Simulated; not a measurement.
# Simulated STM of Pd(110)-(1x2)-Cl, hollow site, part 2 of 2

What would an STM show on Pd(110)-(1x2)-Cl, hollow site at several biases?

Plane-wave DFT, PBE-D3(BJ), built-in PAW (the session's first sound run).

So far, work function, upper face (eV): step 2 (relaxing the slab) 5.21; step 3 (images and spectra) 5.22.

### 4. Another functional: hamiltonian.xc = "lda"

This step: plane-wave DFT, LDA, built-in PAW; Tersoff-Hamann images, but for the change named below.

The geometry is kept and the functional is LDA; other changes against the main runs: but for the change named below files and no dispersion term, which doesn't act on the electrons.

input.yaml

```yaml
crystal:
  lattice:
    - [7.78, 0.0, 0.0]
    - [0.0, 2.7506453788, 0.0]
    - [0.0, 0.0, 23.106176284]
  atoms:
    - { symbol: Pd, position: [0.0, 0.0, 0.3678670108] }
    - { symbol: Pd, position: [0.5, 0.0, 0.3678670108] }
    - { symbol: Pd, position: [0.25, 0.5, 0.4273888751] }
    - { symbol: Pd, position: [0.75, 0.5, 0.4273888751] }
    - { symbol: Pd, position: [-0.0066627579, 0.0, 0.4875197008] }
    - { symbol: Pd, position: [0.5066627579, 0.0, 0.4875197008] }
    - { symbol: Pd, position: [0.25, 0.5, 0.5437145513] }
    - { symbol: Pd, position: [0.75, 0.5, 0.5527409418] }
    - { symbol: Pd, position: [-0.0008807562, 0.0, 0.6083333407] }
    - { symbol: Pd, position: [0.5008807562, 0.0, 0.6083333407] }
    - { symbol: Cl, position: [0.25, 0.5, 0.6593099486] }
kpoints:
  mp_grid: { grid: [8, 22, 1] }
hamiltonian:
  xc: lda
scf:
  occupations: { method: fermi_dirac, width: 0.05 }
  convergence: { dr2_threshold: 1.0e-09 }
  n_extra_bands: 23
efield:
  axis: 3
  dipole_correction: true
  ramp_position: 0.97
  ramp_width: 0.06
output:
  band_densities: [{ e_range: [-0.7, 0] }, { e_range: [0, 0.7] }]
  write_potential: true
  write_density: true
  volumetric_format: npy
```

On the command line:

```sh
dft run input.yaml --threads 4 --pin off --max-ram 6144MiB --backend cpu --events-out ev --progress --plain --runs-dir out
```

Elapsed: 97 s, on 4 threads of Intel Xeon Platinum 8488C (Sapphire Rapids), shared host; peak memory 3.8 GiB; 6.4 min of CPU time.

This step gave:

```yaml
energy_at_zero_smearing: -69484.8116 eV
work_function_upper_face: 5.553 eV
work_function_lower_face: 5.206 eV
dipole_along_the_normal: -0.04105 e·Å
decay_constant_at_minus_0p7_v: 1.360 Å⁻¹
decay_constant_at_plus_0p7_v: 1.263 Å⁻¹
step_between_the_vacuum_levels: 0.3471 eV
```

Tip height over the top atom over a1 and a2. Constant current at the density 2.144e-05 e/Å^3, sample bias -0.7 V.

Ten even steps from '_' (2.29 Å) to '@' (3.34 Å):
```
++**####%%@@@@@@@@%%%%##**++++==--::....____..::----==
++**####%%@@@@@@@@%%%%##**++++==--::....____..::----==
++**##%%%%@@@@@@@@%%%%##**++++==--::....____..::::--==
++**##%%%%@@@@@@@@@@%%##**++++==--::..______..::::--==
++**##%%%%@@@@@@@@@@%%##****++==--::..______....::--==
++**##%%@@@@@@@@@@@@%%####**++==--::..______....::--==
++**##%%@@@@@@@@@@@@%%%%##**++==--::..________..::--==
++**##%%@@@@@@@@@@@@%%%%##**++==--::..________..::--==
++**##%%@@@@@@@@@@@@%%%%##**++==--::..________..::--==
++**##%%@@@@@@@@@@@@%%%%##**++==--::..________..::--==
++**##%%@@@@@@@@@@@@%%%%##**++==--::..________..::--==
++**##%%@@@@@@@@@@@@%%%%##**++==--::..________..::--==
++**##%%@@@@@@@@@@@@%%%%##**++==--::..________..::--==
++**##%%@@@@@@@@@@@@%%####**++==--::..______....::--==
++**##%%%%@@@@@@@@@@%%##****++==--::..______....::--==
++**##%%%%@@@@@@@@@@%%##**++++==--::..______..::::--==
++**##%%%%@@@@@@@@%%%%##**++++==--::....____..::::--==
++**####%%@@@@@@@@%%%%##**++++==--::....____..::----==
++**####%%@@@@@@@@%%%%##**++++==--::....____..::----==
++**####%%%%@@@@@@%%%%##**++++==--::....____..::----==
```
Columns: a1 from 0 to 0.963; rows upwards: a2 from 0 to 0.95.

Tip height over the top atom over a1 and a2. Constant current at the density 1.582e-05 e/Å^3, sample bias +0.7 V.

Values in Å, 12 rows by 16 columns, each cell a mean:
```
2.84 2.96 3.09 3.18 3.20 3.15 3.04 2.90 2.80 2.75 2.74 2.73 2.72 2.73 2.74 2.77
2.85 2.98 3.11 3.21 3.23 3.18 3.06 2.92 2.81 2.76 2.74 2.72 2.72 2.73 2.74 2.77
2.87 3.01 3.15 3.24 3.26 3.21 3.10 2.95 2.83 2.76 2.74 2.72 2.72 2.73 2.74 2.78
2.89 3.04 3.18 3.27 3.29 3.25 3.13 2.97 2.84 2.77 2.74 2.72 2.72 2.73 2.75 2.79
2.91 3.06 3.20 3.29 3.31 3.27 3.15 2.99 2.85 2.77 2.73 2.72 2.71 2.72 2.75 2.79
2.91 3.07 3.21 3.30 3.32 3.28 3.16 3.00 2.86 2.77 2.73 2.72 2.71 2.72 2.75 2.79
2.91 3.07 3.21 3.30 3.32 3.27 3.16 3.00 2.86 2.77 2.73 2.72 2.71 2.72 2.75 2.79
2.90 3.05 3.19 3.28 3.30 3.25 3.14 2.98 2.85 2.77 2.73 2.72 2.72 2.73 2.75 2.79
2.88 3.03 3.16 3.26 3.27 3.23 3.11 2.96 2.83 2.76 2.74 2.72 2.72 2.73 2.74 2.78
2.86 2.99 3.13 3.22 3.24 3.19 3.08 2.93 2.82 2.76 2.74 2.72 2.72 2.73 2.74 2.77
2.84 2.97 3.10 3.19 3.21 3.16 3.05 2.91 2.80 2.76 2.74 2.73 2.72 2.73 2.74 2.77
2.83 2.95 3.08 3.18 3.19 3.15 3.03 2.89 2.80 2.75 2.74 2.73 2.72 2.73 2.74 2.76
```
Columns: a1 from 0 to 0.963; rows upwards: a2 from 0 to 0.95.

The work function comes to 5.55 eV, +0.33 eV from the first level.

### 5. Another functional: hamiltonian.xc = "r2scan"

This step: plane-wave DFT, r2SCAN, built-in PAW; Tersoff-Hamann images, but for the change named below.

The geometry is kept and the functional is r2SCAN; other changes against the main runs: but for the change named below files, cutoff 420 → 500 and no dispersion term, which doesn't act on the electrons.

input.yaml: that of step 4 with these lines changed.

```diff
@@ -20,3 +20,3 @@
 hamiltonian:
-  xc: lda
+  xc: r2scan
 scf:
```

It took 4 min on 4 threads; peak memory 5.5 GiB.

Numbers from this step:

- energy at zero smearing: -70937.1494 eV
- work function, upper face: 5.337 eV
- work function, lower face: 4.780 eV
- dipole along the normal: -0.06588 e·Å
- decay constant at -0.7 V: 1.352 Å⁻¹
- decay constant at +0.7 V: 1.262 Å⁻¹
- step between the vacuum levels: 0.5570 eV

Tip height over the top atom over a1 and a2. Constant current at the density 1.665e-05 e/Å^3, sample bias -0.7 V.

Ten even steps from '_' (2.40 Å) to '@' (3.32 Å):
```
++****##%%%%%%@@@@%%%%%%##****++==----::....____....::----==
++****##%%%%@@@@@@@@%%%%##****++==----::....____....::----==
++****##%%%%@@@@@@@@%%%%##****++==----::....____....::----==
++****##%%%%@@@@@@@@%%%%##****++==----::..________..::----==
++**####%%%%@@@@@@@@%%%%####**++==----::..________..::----==
++**####%%@@@@@@@@@@@@%%####**++==--::::..________..::::--==
++**####%%@@@@@@@@@@@@%%####**++==--::::..________..::::--==
++**##%%%%@@@@@@@@@@@@%%%%##**++==--::::..________..::::--==
++**##%%%%@@@@@@@@@@@@%%%%##**++==--::....________....::--==
++**##%%%%@@@@@@@@@@@@%%%%##**++==--::....________....::--==
++**##%%%%@@@@@@@@@@@@%%%%##**++==--::....________....::--==
++**##%%%%@@@@@@@@@@@@%%%%##**++==--::....________....::--==
++**##%%%%@@@@@@@@@@@@%%%%##**++==--::....________....::--==
++**##%%%%@@@@@@@@@@@@%%%%##**++==--::....________....::--==
++**##%%%%@@@@@@@@@@@@%%%%##**++==--::....________....::--==
++**##%%%%@@@@@@@@@@@@%%%%##**++==--::::..________..::::--==
++**####%%@@@@@@@@@@@@%%####**++==--::::..________..::::--==
++**####%%@@@@@@@@@@@@%%####**++==--::::..________..::::--==
++**####%%%%@@@@@@@@%%%%####**++==----::..________..::----==
++****##%%%%@@@@@@@@%%%%##****++==----::..________..::----==
++****##%%%%@@@@@@@@%%%%##****++==----::....____....::----==
++****##%%%%@@@@@@@@%%%%##****++==----::....____....::----==
++****##%%%%%%@@@@%%%%%%##****++==----::....____....::----==
++****##%%%%%%@@@@%%%%%%##****++==----::....____....::----==
```
Columns: a1 from 0 to 0.967; rows upwards: a2 from 0 to 0.958.

Tip height over the top atom over a1 and a2. Constant current at the density 1.283e-05 e/Å^3, sample bias +0.7 V.

Ten even steps from '_' (2.64 Å) to '@' (3.35 Å):
```
..::==++**##%%%%%%%%##**++==::....________________________..
..::==++**##%%%%%%%%##**++==::....________________________..
..--==++**##%%%%%%%%##**++==--....________________________..
::--==++####%%%%%%%%####++==--::..________________________..
::--==**##%%%%@@@@%%%%##**==--::..________________________..
::--++**##%%@@@@@@@@%%##**++--::..________________________..
::--++**##%%@@@@@@@@%%##**++--::..________________________..
::==++**##%%@@@@@@@@%%##**++==::..________________________..
::==++**%%%%@@@@@@@@%%%%**++==::..________________________..
::==++##%%@@@@@@@@@@@@%%##++==::..________________________..
::==++##%%@@@@@@@@@@@@%%##++==::..________________________..
::==++##%%@@@@@@@@@@@@%%##++==::..________________________..
::==++##%%@@@@@@@@@@@@%%##++==::..________________________..
::==++##%%@@@@@@@@@@@@%%##++==::..________________________..
::==++**%%%%@@@@@@@@%%%%**++==::..________________________..
::==++**##%%@@@@@@@@%%##**++==::..________________________..
::--++**##%%@@@@@@@@%%##**++--::..________________________..
::--++**##%%@@@@@@@@%%##**++--::..________________________..
::--==**##%%%%@@@@%%%%##**==--::..________________________..
::--==++####%%%%%%%%####++==--::..________________________..
..--==++**##%%%%%%%%##**++==--....________________________..
..::==++**##%%%%%%%%##**++==::....________________________..
..::==++**##%%%%%%%%##**++==::....________________________..
..::==++**##%%%%%%%%##**++==::....________________________..
```
Columns: a1 from 0 to 0.967; rows upwards: a2 from 0 to 0.958.

The work function comes to 5.34 eV, +0.11 eV from the first level.

### 6. The same run with other settings

This step: plane-wave DFT, PBE-D3(BJ), built-in PAW; Tersoff-Hamann images.

A run with a changed input: it repeats the earlier run that gave the images with kpoints.mp_grid.grid from [8, 22, 1] to [2, 6, 1]; its output block differs too.

input.yaml: that of step 5 with these lines changed.

```diff
@@ -18,5 +18,6 @@
 kpoints:
-  mp_grid: { grid: [8, 22, 1] }
+  mp_grid: { grid: [2, 6, 1] }
 hamiltonian:
-  xc: r2scan
+  xc: pbe
+  dispersion: d3bj
 scf:
```

It took 12 s on 4 threads; peak memory 1.5 GiB; 46 s of CPU time.

```
                                    quantity  this run  earlier run  difference
              work function, upper face (eV)     5.243        5.223       0.020
              work function, lower face (eV)     4.828        4.805       0.023
               dipole along the normal (e·Å)  -0.04908     -0.04949      4.0e-4
              decay constant at -0.7 V (Å⁻¹)     1.305        1.319      -0.014
corrugation at -0.7 V, setpoint from 3 Å (Å)     1.044        1.045     -0.0019
              decay constant at +0.7 V (Å⁻¹)     1.259        1.212       0.048
corrugation at +0.7 V, setpoint from 3 Å (Å)    0.5735       0.5775     -0.0040
```

What moves beyond 0.01 in its unit (for the dipole 0.5 % and 5e-5 e·Å, for corrugations under 0.1 Å a tenth of their size): decay constant at +0.7 V (+0.0476 Å⁻¹), work function, lower face (+0.0233 eV), work function, upper face (+0.0199 eV), dipole along the normal (+0.000403 e·Å) and decay constant at -0.7 V (-0.0139 Å⁻¹).

The change shows in the results, which are not taken further.

### 7. A changed input

Another changed input: it repeats the earlier run that gave the images with kpoints.mp_grid.grid from [8, 22, 1] to [5, 15, 1] and basis.ecutwfc to 33.1 Ry; its output block differs too.

input.yaml: that of step 6 with these lines changed.

```diff
@@ -18,3 +18,3 @@
 kpoints:
-  mp_grid: { grid: [2, 6, 1] }
+  mp_grid: { grid: [5, 15, 1] }
 hamiltonian:
@@ -36 +36,3 @@
   volumetric_format: npy
+basis:
+  ecutwfc: "33.1 Ry"
```

Run time: 43 s. Hardware: 4 threads; peak memory 2.5 GiB.

| quantity | this run | earlier run | difference |
| --- | --- | --- | --- |
| work function, upper face (eV) | 5.223 | 5.223 | 4.0e-4 |
| work function, lower face (eV) | 4.809 | 4.805 | 0.0046 |
| dipole along the normal (e·Å) | -0.04899 | -0.04949 | 4.9e-4 |
| decay constant at -0.7 V (Å⁻¹) | 1.317 | 1.319 | -0.0017 |
| corrugation at -0.7 V, setpoint from 3 Å (Å) | 1.043 | 1.045 | -0.0023 |
| decay constant at +0.7 V (Å⁻¹) | 1.219 | 1.212 | 0.0070 |
| corrugation at +0.7 V, setpoint from 3 Å (Å) | 0.6599 | 0.5775 | 0.082 |

What moves beyond 0.01 in its unit (for the dipole 0.5 % and 5e-5 e·Å, for corrugations under 0.1 Å a tenth of their size): corrugation at +0.7 V, setpoint from 3 Å (+0.0824 Å) and dipole along the normal (+0.000492 e·Å).

The change shows in the results, which are not taken further.

### 8. Summary of results

```json
{
  "work function": "5.22 eV",
  "filled states, sample bias -0.2 V, setpoint the mean density at 3 Å": "corrugation 1.6 Å, highest over Cl",
  "filled states, sample bias -0.2 V, setpoint the mean density at 5 Å": "corrugation 1.0 Å, highest over Cl",
  "filled states, sample bias -0.7 V, setpoint the mean density at 3 Å": "corrugation 1.0 Å, highest over Cl",
  "filled states, sample bias -0.7 V, setpoint the mean density at 5 Å": "corrugation 0.69 Å, highest over Cl",
  "filled states, sample bias -1.5 V, setpoint the mean density at 3 Å": "corrugation 0.94 Å, highest over Cl",
  "filled states, sample bias -1.5 V, setpoint the mean density at 5 Å": "corrugation 0.64 Å, highest over Cl",
  "empty states, sample bias +0.2 V, setpoint the mean density at 3 Å": "corrugation 1.5 Å, highest over Cl",
  "empty states, sample bias +0.2 V, setpoint the mean density at 5 Å": "corrugation 1.0 Å, highest over Cl",
  "empty states, sample bias +0.7 V, setpoint the mean density at 3 Å": "corrugation 0.58 Å, highest over Cl",
  "empty states, sample bias +0.7 V, setpoint the mean density at 5 Å": "corrugation 0.25 Å, highest over Cl",
  "empty states, sample bias +1.5 V, setpoint the mean density at 3 Å": "corrugation 0.42 Å, highest over Cl",
  "empty states, sample bias +1.5 V, setpoint the mean density at 5 Å": "corrugation 0.21 Å, highest over Cl"
}
```

In words: The bright spots lie over Cl in the filled states and over Cl in the empty states, with corrugations from 0.21 to 1.6 Å. Between 3 and 5 Å the density falls as exp(−2κz) with κ from 1.14 to 1.35 Å⁻¹, so the current drops by a factor of 9.7 to 15 per ångström. The Tersoff-Hamann model takes an s-wave tip and leaves out forces between tip and sample. The in-plane cell was held at the value typed in, not relaxed. Spin-orbit coupling is left out, which matters for the bands of elements this heavy.

[Logs are printed without paths, hosts, clocks, repeated set-up lines and the standing remarks that a program may print on its own settings, such as how far it seeks lower states.]

[Hosts, paths, dates, database ids (printed as entryN), source tags and the programs' standing remarks are cut or masked in the printed files.]
